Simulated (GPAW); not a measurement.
# ZnCu: optical spectrum from first principles

Aim: the dielectric function of ZnCu, and the optical constants that follow from it.

Method: DFT, PBE, plane-wave PAW (GPAW data sets), scalar-relativistic, RPA, optical limit, in GPAW 26.7.0.

## Step 1: The starting structure

Symmetry: Pm-3m, No. 221, cubic system. The conventional cell has a = 2.945 Å, b = 2.945 Å, c = 2.945 Å, α = 90.00°, β = 90.00°, γ = 90.00°. Zn has 8 Cu at 2.55 Å nearest. Nearest to Cu lie 8 Zn at 2.55 Å. Farther neighbours are not listed.

## Step 2: Ground state

The self-consistent density comes first; it also tells whether there is a gap, which decides the occupations and the need for a Drude term.

This step: DFT, PBE, plane-wave PAW (GPAW data sets), scalar-relativistic, ground state (GPAW 26.7.0).

gs.py reads:

```python
from ase import Atoms
from ase.dft.bandgap import bandgap
from gpaw import GPAW, PW, FermiDirac

atoms = Atoms(['Zn', 'Cu'],
              cell=[[2.945000000000, 0.000000000000, 0.000000000000],
                    [0.000000000000, 2.945000000000, 0.000000000000],
                    [0.000000000000, 0.000000000000, 2.945000000000]],
              scaled_positions=[[0.500000000000, 0.500000000000, 0.500000000000],
                                [0.000000000000, 0.000000000000, 0.000000000000]],
              pbc=[True, True, True])
atoms.calc = GPAW(mode=PW(450), xc='PBE', kpts={'size': (8, 8, 8), 'gamma': True},
                  occupations=FermiDirac(0.05), maxiter=150, txt='gs.txt')
print('energy (eV)', atoms.get_potential_energy())
print('Fermi level (eV)', atoms.calc.get_fermi_level())
print('valence electrons', atoms.calc.get_number_of_electrons())
print('gap (eV)', bandgap(atoms.calc, output=None)[0])
print('direct gap (eV)', bandgap(atoms.calc, direct=True, output=None)[0])
atoms.calc.write('gs.gpw')
```

Command:

```sh
OMP_NUM_THREADS=1 python gs.py
```

Numbers of over 12 decimals in the logs are rounded to 6 here.

The program printed:

```text
__  _  _
 | _ |_)|_||  |
 |__||  | ||/\| - 26.7.0

Versions:
  Python: 3.12.14
  ASE:    3.29.0
  Numpy:  2.5.5
  Scipy:  1.18.1
  Libxc:  7.0.0

Input parameters:
  mode=PW(ecut=450.000000),
  kpts=MonkhorstPack(size=(8, 8, 8), gamma=True),
  maxiter=150,
  occupations=Occupations(name='fermi-dirac', width=0.05, fixmagmom=False),
  xc=XC(name='PBE')

Diagonalizing LCAO Hamiltonian
Converting LCAO to pw mode
   .------.
  /|      |
 * |      |
 | | Zn   |
 | .------.
 |/      /
 Cu-----*

Atoms  # Å, Bohr magnetons
|   | symbol |        x |        y |        z |    initial magnetic moments |
| 0 |     Zn | 1.472500 | 1.472500 | 1.472500 | ( 0.0000,  0.0000,  0.0000) |
| 1 |     Cu | 0.000000 | 0.000000 | 0.000000 | ( 0.0000,  0.0000,  0.0000) |

Unit cell  # Å
| periodic |        x |        y |        z |  lengths |    angles |
|      yes | 2.945000 | 0.000000 | 0.000000 | 2.945000 | 90.000000 |
|      yes | 0.000000 | 2.945000 | 0.000000 | 2.945000 | 90.000000 |
|      yes | 0.000000 | 0.000000 | 2.945000 | 2.945000 | 90.000000 |

Number of symmetries: 48
Symmetry operations  # r_c * U_cc + t_c -> r_c
|    | kind |            matrix            |
|  0 |  E   |  1, 0, 0,  0, 1, 0,  0, 0, 1 |
|  1 |  σ   |  1, 0, 0,  0, 1, 0,  0, 0,-1 |
|  2 |  σ   |  1, 0, 0,  0, 0, 1,  0, 1, 0 |
|  3 |  C4  |  1, 0, 0,  0, 0, 1,  0,-1, 0 |
|  4 |  C4  |  1, 0, 0,  0, 0,-1,  0, 1, 0 |
|  5 |  σ   |  1, 0, 0,  0, 0,-1,  0,-1, 0 |
|  6 |  σ   |  1, 0, 0,  0,-1, 0,  0, 0, 1 |
|  7 |  C2  |  1, 0, 0,  0,-1, 0,  0, 0,-1 |
|  8 |  σ   |  0, 1, 0,  1, 0, 0,  0, 0, 1 |
|  9 |  C2  |  0, 1, 0,  1, 0, 0,  0, 0,-1 |
| 10 |  C3  |  0, 1, 0,  0, 0, 1,  1, 0, 0 |
| 11 |  S6  |  0, 1, 0,  0, 0, 1, -1, 0, 0 |
| 12 |  S6  |  0, 1, 0,  0, 0,-1,  1, 0, 0 |
| 13 |  C3  |  0, 1, 0,  0, 0,-1, -1, 0, 0 |
| 14 |  C4  |  0, 1, 0, -1, 0, 0,  0, 0, 1 |
| 15 |  S4  |  0, 1, 0, -1, 0, 0,  0, 0,-1 |
| 16 |  C3  |  0, 0, 1,  1, 0, 0,  0, 1, 0 |
| 17 |  S6  |  0, 0, 1,  1, 0, 0,  0,-1, 0 |
| 18 |  σ   |  0, 0, 1,  0, 1, 0,  1, 0, 0 |
| 19 |  C4  |  0, 0, 1,  0, 1, 0, -1, 0, 0 |
| 20 |  C2  |  0, 0, 1,  0,-1, 0,  1, 0, 0 |
| 21 |  S4  |  0, 0, 1,  0,-1, 0, -1, 0, 0 |
| 22 |  S6  |  0, 0, 1, -1, 0, 0,  0, 1, 0 |
| 23 |  C3  |  0, 0, 1, -1, 0, 0,  0,-1, 0 |
| 24 |  S6  |  0, 0,-1,  1, 0, 0,  0, 1, 0 |
| 25 |  C3  |  0, 0,-1,  1, 0, 0,  0,-1, 0 |
| 26 |  C4  |  0, 0,-1,  0, 1, 0,  1, 0, 0 |
| 27 |  σ   |  0, 0,-1,  0, 1, 0, -1, 0, 0 |
| 28 |  S4  |  0, 0,-1,  0,-1, 0,  1, 0, 0 |
| 29 |  C2  |  0, 0,-1,  0,-1, 0, -1, 0, 0 |
| 30 |  C3  |  0, 0,-1, -1, 0, 0,  0, 1, 0 |
| 31 |  S6  |  0, 0,-1, -1, 0, 0,  0,-1, 0 |
| 32 |  C4  |  0,-1, 0,  1, 0, 0,  0, 0, 1 |
| 33 |  S4  |  0,-1, 0,  1, 0, 0,  0, 0,-1 |
| 34 |  S6  |  0,-1, 0,  0, 0, 1,  1, 0, 0 |
| 35 |  C3  |  0,-1, 0,  0, 0, 1, -1, 0, 0 |
| 36 |  C3  |  0,-1, 0,  0, 0,-1,  1, 0, 0 |
| 37 |  S6  |  0,-1, 0,  0, 0,-1, -1, 0, 0 |
| 38 |  σ   |  0,-1, 0, -1, 0, 0,  0, 0, 1 |
| 39 |  C2  |  0,-1, 0, -1, 0, 0,  0, 0,-1 |
| 40 |  σ   | -1, 0, 0,  0, 1, 0,  0, 0, 1 |
| 41 |  C2  | -1, 0, 0,  0, 1, 0,  0, 0,-1 |
| 42 |  C2  | -1, 0, 0,  0, 0, 1,  0, 1, 0 |
| 43 |  S4  | -1, 0, 0,  0, 0, 1,  0,-1, 0 |
| 44 |  S4  | -1, 0, 0,  0, 0,-1,  0, 1, 0 |
| 45 |  C2  | -1, 0, 0,  0, 0,-1,  0,-1, 0 |
| 46 |  C2  | -1, 0, 0,  0,-1, 0,  0, 0, 1 |
| 47 |  i   | -1, 0, 0,  0,-1, 0,  0, 0,-1 |

BZ-sampling:
  Number of BZ points: 512
  Number of IBZ points: 35

  Monkhorst-Pack size: [8, 8, 8]
  Monkhorst-Pack shift: [0.0625, 0.0625, 0.0625]

K-points  # in reciprocal-cell coordinates
|     |                                coordinates |     weight |
|   0 | (  0.00000000,   0.00000000,   0.00000000) | 0.00195312 |
|   1 | (  0.12500000,   0.00000000,   0.00000000) | 0.01171875 |
|   2 | (  0.12500000,   0.12500000,   0.00000000) | 0.02343750 |
|   3 | (  0.12500000,   0.12500000,   0.12500000) | 0.01562500 |
|   4 | (  0.25000000,   0.00000000,   0.00000000) | 0.01171875 |
|   5 | (  0.25000000,   0.12500000,   0.00000000) | 0.04687500 |
|   6 | (  0.25000000,   0.12500000,   0.12500000) | 0.04687500 |
|   7 | (  0.25000000,   0.25000000,   0.00000000) | 0.02343750 |
|   8 | (  0.25000000,   0.25000000,   0.12500000) | 0.04687500 |
|   9 | (  0.25000000,   0.25000000,   0.25000000) | 0.01562500 |
| ... |                                            |            |
|  34 | (  0.50000000,   0.50000000,   0.50000000) | 0.00195312 |

Plane wave coefficients: 568
Cutoff: 450.000000 eV

Spin-components: 1 (collinear spins)
Bands:           18
Projectors:      12
Spin-degeneracy: 2
Datatype:        complex128

Parallelization:
  kpt:    1
  domain: 1
  band:   1

Density:
  Valence electrons: 23.0
  Components: 1
  Grid points: [15 15 15]
  Charge: 0.0  # |e|

Potential:
  Grid points: [15 15 15]

species:
  Zn:
    name:    Zinc
    id:
    Z:       30.0
    valence: 12
    core:    18
    charge:  0.0  # [|e|]
    compensation charges:
      type: gauss
      rc: 0.37  # [Å]
      lmax: 2
    cutoffs:
      filter: 2.14  # [Å]
      core: 2.28  # [Å]
    projectors
    | kind |    occ | energy [eV] | rcut [Å] |
    |   4s |  2.000 |      -5.977 |    1.286 |
    |   4p |  0.000 |      -1.117 |    1.270 |
    |   3d | 10.000 |     -10.142 |    1.180 |
    |    s |        |      21.234 |    1.286 |
    |    p |        |      26.095 |    1.270 |
    |    d |        |      17.070 |    1.180 |

    Using partial waves for Zn as LCAO basis

  Cu:
    name:    Copper
    id:
    Z:       29.0
    valence: 11
    core:    18
    charge:  0.0  # [|e|]
    compensation charges:
      type: gauss
      rc: 0.33  # [Å]
      lmax: 2
    cutoffs:
      filter: 2.06  # [Å]
      core: 2.43  # [Å]
    projectors
    | kind |    occ | energy [eV] | rcut [Å] |
    |   4s |  1.000 |      -4.609 |    1.164 |
    |   4p |  0.000 |      -0.698 |    1.164 |
    |   3d | 10.000 |      -5.039 |    1.058 |
    |    s |        |      22.603 |    1.164 |
    |    p |        |      26.513 |    1.164 |
    |    d |        |      22.172 |    1.058 |

    Using partial waves for Cu as LCAO basis

Reference energy: -93882.778494  # eV

eigensolver:
  PPCG
  Converge bands: occupied
  niter=2

density mixing:
  MSR1-Mixer
  Pratt-step length: 0.05
  Maximum mixing coefficient: 0.75
  Old densities: 10
  SVD Regularization: 0.005
  Good broyden scale: 1.0
  Trust region scale: 1.0
  Backstep threshold: 4.0
  History deletion threshold: 6.0
  Fourier metric: weight=20.0, sigma=0.015

occupation numbers:
  Fermi-Dirac:
    width: 0.0500  # eV

poisson solver:
  ecut: 3600.000000  # eV

xc functional:
  name: PBE with 2 nearest neighbor stencil

convergence criteria:
- Maximum [total energy] change in last 3 cyles: 0.0005 eV / valence electron
- Maximum integral of absolute [dens]ity change: 0.0001 electrons / valence electron
- Maximum integral of absolute [eigenst]ate change: 4e-08 eV^2 / valence electron
maximum number of iterations: 150

SCF iterations
|iter     |      energy | eigst |  dens |
|iter:   1||   -6.113709 | +0.27 |       |
|iter:   2||   -5.596975 | -2.14 | -1.06 |
|iter:   3||   -5.039929 | -1.64 | -1.17 |
|iter:   4||   -5.010691 | -2.57 | -1.61 |
|iter:   5||   -5.004608 | -3.51 | -1.86 |
|iter:   6||   -5.004373c| -3.75 | -2.28 |
|iter:   7||   -5.004394c| -5.74 | -3.45 |
|iter:   8||   -5.004416c| -5.81 | -3.77 |
|iter:   9||   -5.004418c| -7.17 | -4.43c|
|iter:  10||   -5.004418c| -7.63c| -4.61c|

Converged in 10 steps
SCF loop duration: 5.518 s (0.552 s/step)
Energy contributions relative to reference atoms: (reference = -93882.778494)

Energy contributions:
  Kinetic:         -12.867201
  Coulomb:          12.128537
  Zero:              0.109714
  External:          0.000000
  Xc:               -4.373093
  Entropy:          -0.004750
  Spinorbit:         0.000000
  ----------------------------
  Free energy:      -5.006793
  Extrapolated:     -5.004418

dipole moment: (-6.411470, -6.411470, -6.411470)  # |e|*Ang

Fermi level: 7.641
Eigenvalues  # (at kpt = [0.000, 0.000, 0.000])
| band index |      eig [eV] | occ [0-2] |
|          0 |        -2.472 |     2.000 |
|        ... |               |           |
|          3 |         0.761 |     2.000 |
|          4 |         0.761 |     2.000 |
|          5 |         0.761 |     2.000 |
|          6 |         4.318 |     2.000 |
|          7 |         4.318 |     2.000 |
|          8 |         5.166 |     2.000 |
|          9 |         5.166 |     2.000 |
|         10 |         5.166 |     2.000 |
|         11 |        14.090 |     0.000 |
|         12 |        14.090 |     0.000 |
|         13 |        14.090 |     0.000 |
|         14 |        19.103 |     0.000 |
|         15 |        19.103 |     0.000 |
|         16 |        20.150 |     0.000 |
|         17 |        32.464 |     0.000 |

No gap
No difference between direct/indirect transitions

--- standard output ---
energy (eV) -5.004418
Fermi level (eV) 7.640592
valence electrons 23.0
gap (eV) 0.0
direct gap (eV) 0.0
```

It took 7.1 s on 1 thread of Arm Neoverse V2, shared host; peak memory 0.13 GiB.

Numbers from this step:

```
energy       : -5.004 eV
Fermi energy : 7.641 eV
electrons    : 23
```

There are states at the Fermi level within the smearing, so the occupations stay smeared and the carriers get a Drude term.

## Step 3: Bands for the response

The response needs many more empty bands than the density does.

This step: DFT, PBE, plane-wave PAW (GPAW data sets), scalar-relativistic, bands at fixed density (GPAW 26.7.0).

nscf.py reads:

```python
from ase.dft.bandgap import bandgap
from gpaw import GPAW, FermiDirac

calc = GPAW('gs.gpw').fixed_density(kpts={'size': (16, 16, 16), 'gamma': True}, nbands=33, convergence={'bands': 27},
                                    occupations=FermiDirac(0.05), txt='nscf.txt')
print('gap (eV)', bandgap(calc, output=None)[0])
print('direct gap (eV)', bandgap(calc, direct=True, output=None)[0])
print('top band over the Fermi level (eV)', min(calc.get_eigenvalues(kpt=k)[26] for k in range(len(calc.get_ibz_k_points()))) - calc.get_fermi_level())
calc.write('full.gpw', mode='all')
```

Command:

```sh
OMP_NUM_THREADS=1 python nscf.py
```

The program printed:

```text
Diagonalizing LCAO Hamiltonian
Converting LCAO to pw mode
convergence criteria:
- Maximum integral of absolute [eigenst]ate change: 4e-08 eV^2 / valence electron
maximum number of iterations: 150

SCF iterations
|iter     |      energy | eigst |  dens |
|iter:   1||             | +2.69 |       |
|iter:   2||             | +1.06 |       |
|iter:   3||             | +0.01 |       |
|iter:   4||             | -1.77 |       |
|iter:   5||             | -2.88 |       |
|iter:   6||             | -3.94 |       |
|iter:   7||             | -4.59 |       |
|iter:   8||             | -5.28 |       |
|iter:   9||             | -5.91 |       |
|iter:  10||             | -6.55 |       |
|iter:  11||             | -7.15 |       |
|iter:  12||             | -7.75c|       |
SCF steps: 12
  __  _  _
 | _ |_)|_||  |
 |__||  | ||/\| - 26.7.0

Versions:
  Python: 3.12.14
  ASE:    3.29.0
  Numpy:  2.5.5
  Scipy:  1.18.1
  Libxc:  7.0.0

Input parameters:
  mode=PW(ecut=450.000000),
  convergence={'bands': 27},
  gpts=array([15, 15, 15]),
  kpts=MonkhorstPack(size=(16, 16, 16), gamma=True),
  maxiter=150,
  nbands=33,
  occupations=Occupations(name='fermi-dirac', width=0.05, fixmagmom=False),
  parallel={},
  xc=XC(name='PBE')

--- standard output ---
gap (eV) 0.0
direct gap (eV) 0.0
top band over the Fermi level (eV) 26.715997
```

Elapsed: 48 s, on 1 thread; peak memory 0.2 GiB.

[end of part 1 of 2]

[Machine, clock and banner lines and Python warnings are left out of the logs.]

[Logs are printed without paths, hosts, clocks, repeated set-up lines and the standing remarks that a program may print on its own settings, such as how far it seeks lower states.]

[Hosts, paths, dates, database ids (printed as entryN), source tags and the programs' standing remarks are cut or masked in the printed files.]
